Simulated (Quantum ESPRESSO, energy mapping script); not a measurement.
# FeI2 monolayer: energy mapping under LDA+U (2.25 eV), QE, GBRV

How strongly do the moments of FeI2 monolayer couple under LDA+U (2.25 eV), QE, GBRV? The plan is to run several orders and fit a Heisenberg model.

Program: Quantum ESPRESSO 7.5. Level of theory: LDA with U = 2.25 eV on Fe d, ortho-atomic projectors; plane waves, U on orthogonalised atomic orbitals unless named otherwise, collinear spin, no spin–orbit coupling. Results are calculated unless marked as measured.

## 1. The structure

The cell holds 3 atoms: 1 Fe and 2 I. Cell: a = 4.040 Å, b = 4.040 Å, c = 18.375 Å, α = 90.0°, β = 90.0°, γ = 120.0°. It derives from FeI2. one layer cut from the bulk crystal, unrelaxed, 15 A of vacuum. Vacuum lies along c.

The U corrects the self-interaction that lets semilocal functionals spread d and f electrons too far. Its value here is typed, not computed. These runs use Quantum ESPRESSO.

## 2. Which atoms carry moments

One run in the crystal's own cell, under PBE with U = 3.38 eV on Fe d, ortho-atomic projectors, Quantum ESPRESSO with GBRV potentials, shows which elements keep a moment. Transition or f elements with 0.3 μB or more enter the spin model; moments induced on other atoms do not.

pw.in

```
&control
  calculation = 'scf'
  prefix = 'pw'
  outdir = './tmp/'
  pseudo_dir = './pseudo/'
  verbosity = 'low'
/
&system
  ibrav = 0
  nat = 3
  ntyp = 2
  ecutwfc = 45
  ecutrho = 360
  nbnd = 26
  occupations = 'smearing'
  smearing = 'fd'
  degauss = 0.00367493
  nspin = 2
  starting_magnetization(1) = 0.2500
/
&electrons
  conv_thr = 7.5e-09
  electron_maxstep = 120
  mixing_beta = 0.3
  mixing_mode = 'plain'
/
ATOMIC_SPECIES
  Fe 55.8450 Fe.upf
  I 126.9045 I.upf
CELL_PARAMETERS angstrom
  4.04000021 0.00000000 0.00000000
  -2.02000011 3.49874282 0.00000000
  0.00000000 0.00000000 18.37500000
ATOMIC_POSITIONS crystal
  Fe 0.00000000 0.00000000 0.50000000
  I 0.66666667 0.33333333 0.59183700
  I 0.33333333 0.66666667 0.40816300
K_POINTS automatic
  6 6 1 0 0 0
HUBBARD {ortho-atomic}
U Fe-3d 3.38
```

The run is started by

```bash
> OMP_NUM_THREADS=1 mpirun -n 8 pw.x -nk 8 -in pw.in > pw.out
```

What it wrote:

```text
Program PWSCF v.7.5 starts
[...]
unit-cell volume          =    1752.7394 (a.u.)^3
     number of atoms/cell      =            3
[...]
number of electrons       =        30.00
     number of Kohn-Sham states=           26
     kinetic-energy cutoff     =      45.0000  Ry
     charge density cutoff     =     360.0000  Ry
     scf convergence threshold =      7.5E-09
[...]
Exchange-correlation= SLA  PW   PBE  PBE
[...]
Hubbard projectors: ortho-atomic
     Hubbard parameters of DFT+U (Dudarev formulation) in eV:
[...]
atomic species   magnetization
[...]
12 Sym. Ops., with inversion, found
[...]
number of k points=     7  Fermi-Dirac smearing, width (Ry)=  0.0037
[...]
Number of occupied Hubbard levels =    5.0000
     Atomic wfc used for Hubbard projectors are orthogonalized
[...]
iteration #  1     ecut=    45.00 Ry     beta= 0.30
[...]
Number of occupied Hubbard levels =    6.1451
[...]
total energy              =    -381.50620615 Ry
     estimated scf accuracy    <       0.19576620 Ry
     total magnetization       =     4.00 Bohr mag/cell
     absolute magnetization    =     4.03 Bohr mag/cell
     iteration #  2     ecut=    45.00 Ry     beta= 0.30
[...]
total energy              =    -381.54418863 Ry
     estimated scf accuracy    <       0.02473588 Ry
     total magnetization       =     4.00 Bohr mag/cell
     absolute magnetization    =     4.02 Bohr mag/cell
     iteration #  3     ecut=    45.00 Ry     beta= 0.30
[...]
total energy              =    -381.55187847 Ry
     estimated scf accuracy    <       0.01520891 Ry
     total magnetization       =     4.00 Bohr mag/cell
     absolute magnetization    =     4.02 Bohr mag/cell
[...]
total energy              =    -381.56548118 Ry
[...]
iteration # 14     ecut=    45.00 Ry     beta= 0.30
[...]
total energy              =    -381.56548133 Ry
     estimated scf accuracy    <       0.00000001 Ry
     total magnetization       =     4.00 Bohr mag/cell
     absolute magnetization    =     4.03 Bohr mag/cell
     iteration # 15     ecut=    45.00 Ry     beta= 0.30
[...]
Magnetic moment per site  (integrated on atomic sphere of radius R)
     atom   1 (R=0.294)  charge= 14.6382  magn=  3.6051
     atom   2 (R=0.294)  charge=  4.5412  magn=  0.1152
     atom   3 (R=0.294)  charge=  4.5412  magn=  0.1152
     End of self-consistent calculation
     =================== HUBBARD OCCUPATIONS ===================
     ------------------------ ATOM    1 ------------------------
     Tr[ns(  1)] (up, down, total) =   4.94998  1.30931  6.25929
     Atomic magnetic moment for atom   1 =   3.64067
     SPIN  1
     eigenvalues:
       0.988  0.988  0.990  0.992  0.992
     eigenvectors (columns):
      -0.000 -0.000 -1.000  0.000  0.000
       0.443 -0.429  0.000 -0.782  0.089
[...]
occupation matrix ns (before diag.):
[...]
SPIN  2
     eigenvalues:
[...]
eigenvectors (columns):
[...]
occupation matrix ns (before diag.):
[...]
-0.000  0.000  0.193  0.208  0.000
      -0.000  0.193 -0.000  0.000  0.208
     Number of occupied Hubbard levels =    6.2593
 ------ SPIN UP ------------
          k = 0.0000 0.0000 0.0000 (  8925 PWs)   bands (ev):
   -90.9250 -56.9939 -56.9939 -56.9060 -14.4165 -13.8575  -6.7763  -6.7368
    -6.7368  -5.9436  -5.9436  -5.1909  -3.1634  -2.1883  -2.1883  -1.7612
    -1.7612   1.8181   2.9289   3.5464   3.6158   4.6362   4.8094   4.8094
     5.7705   6.6413
          k = 0.0000 0.1925 0.0000 (  8896 PWs)   bands (ev):
[...]
5.7904   6.1932
          k = 0.0000 0.3849 0.0000 (  8946 PWs)   bands (ev):
[...]
5.7507   7.2204
          k = 0.0000-0.5774 0.0000 (  8942 PWs)   bands (ev):
[...]
------ SPIN DOWN ----------
[...]
k = 0.0000-0.5774 0.0000 (  8942 PWs)   bands (ev):
[...]
k = 0.1667 0.4811 0.0000 (  8952 PWs)   bands (ev):
[...]
6.6117   7.2422
          k = 0.3333 0.5774 0.0000 (  8946 PWs)   bands (ev):
[...]
-4.8732  -4.2522  -3.4000  -3.4000  -1.0978  -1.0978   0.8179   1.0310
     1.0310   2.7133   4.5088   4.5088   5.9828   6.4994   6.7627   6.7627
     7.0529   7.6026
     the Fermi energy is    -1.2203 ev
!    total energy              =    -381.56548144 Ry
     estimated scf accuracy    <          6.7E-09 Ry
     smearing contrib. (-TS)   =      -0.00206770 Ry
     internal energy E=F+TS    =    -381.56341373 Ry
     The total energy is F=E-TS. E is the sum of the following terms:
     one-electron contribution =    -954.61019097 Ry
     hartree contribution      =     478.78667637 Ry
     xc contribution           =    -126.03758682 Ry
     ewald contribution        =     220.20531320 Ry
     Hubbard energy            =       0.09237448 Ry
     total magnetization       =     4.00 Bohr mag/cell
     absolute magnetization    =     4.03 Bohr mag/cell
     convergence has been achieved in  15 iterations
=------------------------------------------------------------------------------=
   JOB DONE.
=------------------------------------------------------------------------------=
```

Run time: 28 s. Hardware: 8 MPI ranks of Arm Neoverse V2, shared host; peak memory 2.1 GiB.

Spin moment in the sphere by atom:

| atom | spin moment in the sphere (μB) |
| --- | --- |
| Fe1 | 3.61 |
| I2 | 0.12 |
| I3 | 0.12 |

The run ends ferromagnetic; Fe carries the moments.

## 3. Run 1 (parallel; cell A, 6 atoms)

Each cell gets its own parallel run on the same mesh, so that most of the mesh error cancels in the differences.

The potential files are GBRV's for LDA; pw.x takes the functional from them.

pw.in

```
&control
  calculation = 'scf'
  prefix = 'pw'
  outdir = './tmp/'
  pseudo_dir = './pseudo/'
  verbosity = 'low'
/
&system
  ibrav = 0
  nat = 6
  ntyp = 2
  ecutwfc = 45
  ecutrho = 360
  nbnd = 47
  occupations = 'smearing'
  smearing = 'fd'
  degauss = 0.00367493
  nspin = 2
  starting_magnetization(1) = 0.2500
/
&electrons
  conv_thr = 1.5e-08
  electron_maxstep = 120
  mixing_beta = 0.3
  mixing_mode = 'plain'
/
ATOMIC_SPECIES
  Fe 55.8450 Fe.upf
  I 126.9045 I.upf
CELL_PARAMETERS angstrom
  4.04000021 0.00000000 0.00000000
  -4.04000021 6.99748563 0.00000000
  0.00000000 0.00000000 18.37500000
ATOMIC_POSITIONS crystal
  Fe 0.00000000 0.00000000 0.50000000
  Fe 0.00000000 0.50000000 0.50000000
  I 0.66666667 0.16666667 0.59183700
  I 0.66666667 0.66666667 0.59183700
  I 0.33333333 0.33333333 0.40816300
  I 0.33333333 0.83333333 0.40816300
K_POINTS automatic
  10 5 1 0 0 0
HUBBARD {ortho-atomic}
U Fe-3d 2.25
```

What it wrote:

```text
[banner, memory and clock lines left out]
Program PWSCF v.7.5 starts
[...]
unit-cell volume          =    3505.4789 (a.u.)^3
     number of atoms/cell      =            6
[...]
number of electrons       =        60.00
     number of Kohn-Sham states=           47
     kinetic-energy cutoff     =      45.0000  Ry
     charge density cutoff     =     360.0000  Ry
     scf convergence threshold =      1.5E-08
[...]
Exchange-correlation= SLA  PZ   NOGX NOGC
[...]
Hubbard projectors: ortho-atomic
     Hubbard parameters of DFT+U (Dudarev formulation) in eV:
[...]
atomic species   magnetization
[...]
4 Sym. Ops., with inversion, found
[...]
number of k points=    18  Fermi-Dirac smearing, width (Ry)=  0.0037
[...]
Number of occupied Hubbard levels =   10.0000
     Atomic wfc used for Hubbard projectors are orthogonalized
[...]
iteration #  1     ecut=    45.00 Ry     beta= 0.30
[...]
Number of occupied Hubbard levels =   12.5991
[...]
total energy              =    -759.08363615 Ry
     estimated scf accuracy    <       0.46849728 Ry
     total magnetization       =     8.00 Bohr mag/cell
     absolute magnetization    =     8.03 Bohr mag/cell
     iteration #  2     ecut=    45.00 Ry     beta= 0.30
[...]
total energy              =    -759.15703376 Ry
     estimated scf accuracy    <       0.04219681 Ry
     total magnetization       =     8.00 Bohr mag/cell
     absolute magnetization    =     8.03 Bohr mag/cell
     iteration #  3     ecut=    45.00 Ry     beta= 0.30
[...]
total energy              =    -759.16338175 Ry
     estimated scf accuracy    <       0.02712878 Ry
     total magnetization       =     8.00 Bohr mag/cell
     absolute magnetization    =     8.02 Bohr mag/cell
     iteration #  4     ecut=    45.00 Ry     beta= 0.30
[...]
total energy              =    -759.16902809 Ry
     estimated scf accuracy    <       0.01562275 Ry
     total magnetization       =     8.00 Bohr mag/cell
     absolute magnetization    =     8.03 Bohr mag/cell
     iteration #  5     ecut=    45.00 Ry     beta= 0.30
[...]
total energy              =    -759.16504992 Ry
     estimated scf accuracy    <       0.47686514 Ry
     total magnetization       =     8.00 Bohr mag/cell
     absolute magnetization    =     8.04 Bohr mag/cell
     iteration #  6     ecut=    45.00 Ry     beta= 0.30
[...]
total energy              =    -759.17548344 Ry
     estimated scf accuracy    <       0.00609293 Ry
     total magnetization       =     8.00 Bohr mag/cell
     absolute magnetization    =     8.03 Bohr mag/cell
     iteration #  7     ecut=    45.00 Ry     beta= 0.30
[...]
total energy              =    -759.17638199 Ry
     estimated scf accuracy    <       0.00276960 Ry
     total magnetization       =     8.00 Bohr mag/cell
     absolute magnetization    =     8.03 Bohr mag/cell
     iteration #  8     ecut=    45.00 Ry     beta= 0.30
[...]
total energy              =    -759.17635515 Ry
     estimated scf accuracy    <       0.00287694 Ry
     total magnetization       =     8.00 Bohr mag/cell
     absolute magnetization    =     8.03 Bohr mag/cell
     iteration #  9     ecut=    45.00 Ry     beta= 0.30
[...]
total energy              =    -759.17659728 Ry
     estimated scf accuracy    <       0.00261582 Ry
     total magnetization       =     8.00 Bohr mag/cell
     absolute magnetization    =     8.03 Bohr mag/cell
     iteration # 10     ecut=    45.00 Ry     beta= 0.30
[...]
total energy              =    -759.17654348 Ry
     estimated scf accuracy    <       0.00208847 Ry
     total magnetization       =     8.00 Bohr mag/cell
     absolute magnetization    =     8.04 Bohr mag/cell
[...]
total energy              =    -759.17673500 Ry
[...]
iteration # 21     ecut=    45.00 Ry     beta= 0.30
[...]
total energy              =    -759.17673502 Ry
     estimated scf accuracy    <       0.00000010 Ry
     total magnetization       =     8.00 Bohr mag/cell
     absolute magnetization    =     8.03 Bohr mag/cell
     iteration # 22     ecut=    45.00 Ry     beta= 0.30
[...]
total energy              =    -759.17673494 Ry
     estimated scf accuracy    <       0.00000020 Ry
     total magnetization       =     8.00 Bohr mag/cell
     absolute magnetization    =     8.03 Bohr mag/cell
     iteration # 23     ecut=    45.00 Ry     beta= 0.30
[...]
total energy              =    -759.17673503 Ry
[...]
eigenvectors (columns):
       0.000 -0.000 -1.000  0.000  0.000
       0.000  0.541 -0.000  0.000 -0.841
       0.541 -0.000  0.000  0.841  0.000
       0.841 -0.000  0.000 -0.541 -0.000
       0.000  0.841 -0.000 -0.000  0.541
     occupation matrix ns (before diag.):
       0.988 -0.000  0.000 -0.000  0.000
      -0.000  0.989 -0.000  0.000 -0.002
       0.000 -0.000  0.989 -0.002  0.000
      -0.000  0.000 -0.002  0.988 -0.000
[...]
SPIN  2
     eigenvalues:
[...]
eigenvectors (columns):
[...]
occupation matrix ns (before diag.):
[...]
------------------------ ATOM    2 ------------------------
     Tr[ns(  2)] (up, down, total) =   4.94193  1.35457  6.29651
     Atomic magnetic moment for atom   2 =   3.58736
     SPIN  1
     eigenvalues:
[...]
eigenvectors (columns):
[...]
occupation matrix ns (before diag.):
[...]
SPIN  2
     eigenvalues:
[...]
eigenvectors (columns):
[...]
occupation matrix ns (before diag.):
       0.043  0.000 -0.000 -0.000  0.000
       0.000  0.395  0.000 -0.000  0.170
      -0.000  0.000  0.396  0.170  0.000
      -0.000 -0.000  0.170  0.260 -0.000
       0.000  0.170  0.000 -0.000  0.260
     Number of occupied Hubbard levels =   12.5931
 ------ SPIN UP ------------
          k = 0.0000 0.0000 0.0000 ( 17867 PWs)   bands (ev):
   -90.2530 -90.2529 -56.7523 -56.7519 -56.6333 -56.6327 -56.6325 -56.6324
   -14.7392 -14.1918 -13.9515 -13.8906  -6.7421  -6.5741  -6.2739  -6.2739
    -6.1988  -6.1681  -5.7843  -5.6273  -5.5711  -5.5710  -5.4784  -5.1917
    -5.1450  -4.0632  -3.6466  -3.4218  -2.5644  -2.4207  -2.4207  -2.2148
    -1.9026  -1.9026   0.8937   1.4529   2.5377   2.9285   3.5230   3.5649
     3.8748   3.9081   4.5497   4.5497   4.5498   5.1331   5.6506
          k = 0.0000 0.1155 0.0000 ( 17842 PWs)   bands (ev):
   -90.2530 -90.2529 -56.7523 -56.7519 -56.6332 -56.6327 -56.6325 -56.6325
   -14.6802 -14.1588 -14.0686 -13.8920  -6.5588  -6.5116  -6.2961  -6.2598
    -6.2483  -6.1975  -5.9375  -5.5963  -5.5767  -5.5070  -5.3175  -5.2154
    -5.0936  -4.0328  -3.5337  -3.3466  -2.8751  -2.6154  -2.5502  -2.3013
    -2.1898  -1.9389   1.0852   1.8160   3.0012   3.0041   3.5553   3.6421
     3.7784   4.1370   4.3173   4.7527   4.8794   5.0830   5.1884
          k = 0.0000 0.2309 0.0000 ( 17860 PWs)   bands (ev):
[...]
3.9927   4.3649   4.4997   4.8773   5.1265   5.1345   5.1410
          k = 0.1000 0.0577 0.0000 ( 17862 PWs)   bands (ev):
[...]
[... cut ...]
          k = 0.3000 0.1732 0.0000 ( 17869 PWs)   bands (ev):
[...]
4.3649   4.8773   4.9966   5.0543   5.1346   5.2749   5.4970
          k = 0.3000 0.2887 0.0000 ( 17904 PWs)   bands (ev):
[...]
4.5134   4.5134   4.8380   4.8380   5.0996   5.0997   5.5826
          k = 0.3000-0.0577 0.0000 ( 17873 PWs)   bands (ev):
[...]
4.3346   4.7161   5.1174   5.1780   5.5036   5.5595   5.7697
          k = 0.4000 0.2309 0.0000 ( 17888 PWs)   bands (ev):
[...]
4.2500   4.3173   4.6955   5.0830   5.1884   5.6653   5.7848
          k = 0.4000 0.4619 0.0000 ( 17892 PWs)   bands (ev):
[...]
4.5134   4.8341   4.8380   4.9248   5.0996   5.5826   5.8342
          k = 0.4000 0.0000 0.0000 ( 17892 PWs)   bands (ev):
[...]
4.9693   5.0050   5.2484   5.4761   5.5596   5.6214   5.7697
          k =-0.5000-0.2887 0.0000 ( 17884 PWs)   bands (ev):
[...]
3.9081   3.9081   5.1331   5.1331   6.0274   6.0274   6.0635
          k =-0.5000-0.1732 0.0000 ( 17908 PWs)   bands (ev):
[...]
k =-0.5000-0.0577 0.0000 ( 17862 PWs)   bands (ev):
[...]
------ SPIN DOWN ----------
          k = 0.0000 0.0000 0.0000 ( 17867 PWs)   bands (ev):
[...]
k = 0.3000 0.1732 0.0000 ( 17869 PWs)   bands (ev):
[...]
k = 0.3000 0.2887 0.0000 ( 17904 PWs)   bands (ev):
[...]
k = 0.3000-0.0577 0.0000 ( 17873 PWs)   bands (ev):
[...]
k = 0.4000 0.2309 0.0000 ( 17888 PWs)   bands (ev):
[...]
k = 0.4000 0.4619 0.0000 ( 17892 PWs)   bands (ev):
[...]
4.7121   5.1380   5.1754   5.2923   5.3870   5.7081   5.9002
          k = 0.4000 0.0000 0.0000 ( 17892 PWs)   bands (ev):
[...]
5.0940   5.3307   5.5055   5.6376   5.8101   5.8245   5.9867
          k =-0.5000-0.2887 0.0000 ( 17884 PWs)   bands (ev):
[...]
4.4284   4.4284   5.5287   5.5287   6.0915   6.0915   6.1548
          k =-0.5000-0.1732 0.0000 ( 17908 PWs)   bands (ev):
[...]
4.6821   4.6821   5.0302   5.0302   5.7692   5.7692   6.4355
          k =-0.5000-0.0577 0.0000 ( 17862 PWs)   bands (ev):
   -86.2320 -86.2320 -52.8041 -52.8039 -52.7722 -52.7722 -52.7717 -52.7716
   -13.8615 -13.8615 -13.7047 -13.7047  -5.8163  -5.8163  -5.2093  -5.2093
    -4.4591  -4.4591  -4.0259  -4.0259  -3.8986  -3.8986  -3.4832  -3.4832
    -1.3224  -1.3224  -1.1887  -1.1886  -0.2918  -0.2917  -0.0506  -0.0505
     0.3079   0.3079   2.2809   2.2809   3.8321   3.8321   4.4725   4.4725
     5.2663   5.2663   5.3957   5.3957   5.6758   5.6758   6.2065
     the Fermi energy is    -1.3342 ev
!    total energy              =    -759.17673508 Ry
     estimated scf accuracy    <          6.9E-09 Ry
     smearing contrib. (-TS)   =      -0.00369426 Ry
     internal energy E=F+TS    =    -759.17304082 Ry
     The total energy is F=E-TS. E is the sum of the following terms:
     one-electron contribution =   -1910.39496601 Ry
     hartree contribution      =     957.92451289 Ry
     xc contribution           =    -247.25320387 Ry
     ewald contribution        =     440.41062735 Ry
     Hubbard energy            =       0.13998882 Ry
     total magnetization       =     8.00 Bohr mag/cell
     absolute magnetization    =     8.03 Bohr mag/cell
     convergence has been achieved in  25 iterations
```

Run time: 4 min. Hardware: 8 MPI ranks; peak memory 4.2 GiB; 32 min of CPU time.

Spin moment in the sphere by atom:

| atom | spin moment in the sphere (μB) |
| --- | --- |
| Fe1 | 3.54 |
| Fe2 | 3.54 |
| I3 | 0.13 |
| I4 | 0.13 |
| I5 | 0.13 |
| I6 | 0.13 |

The run ends ferromagnetic.

(Part 1 of 2 ends here.)

[Logs and program files are shortened in this print: banners, set-up blocks, solver, clock and traceback lines can be left out without a mark of their own.]

[Logs are printed without paths, hosts, clocks, repeated set-up lines and the standing remarks that a program may print on its own settings, such as how far it seeks lower states.]

[Hosts, paths, dates, database ids (printed as entryN), source tags and the programs' standing remarks are cut or masked in the printed files.]

[Where a cell is said to come from a database of computed structures, the database is the Materials Project.]
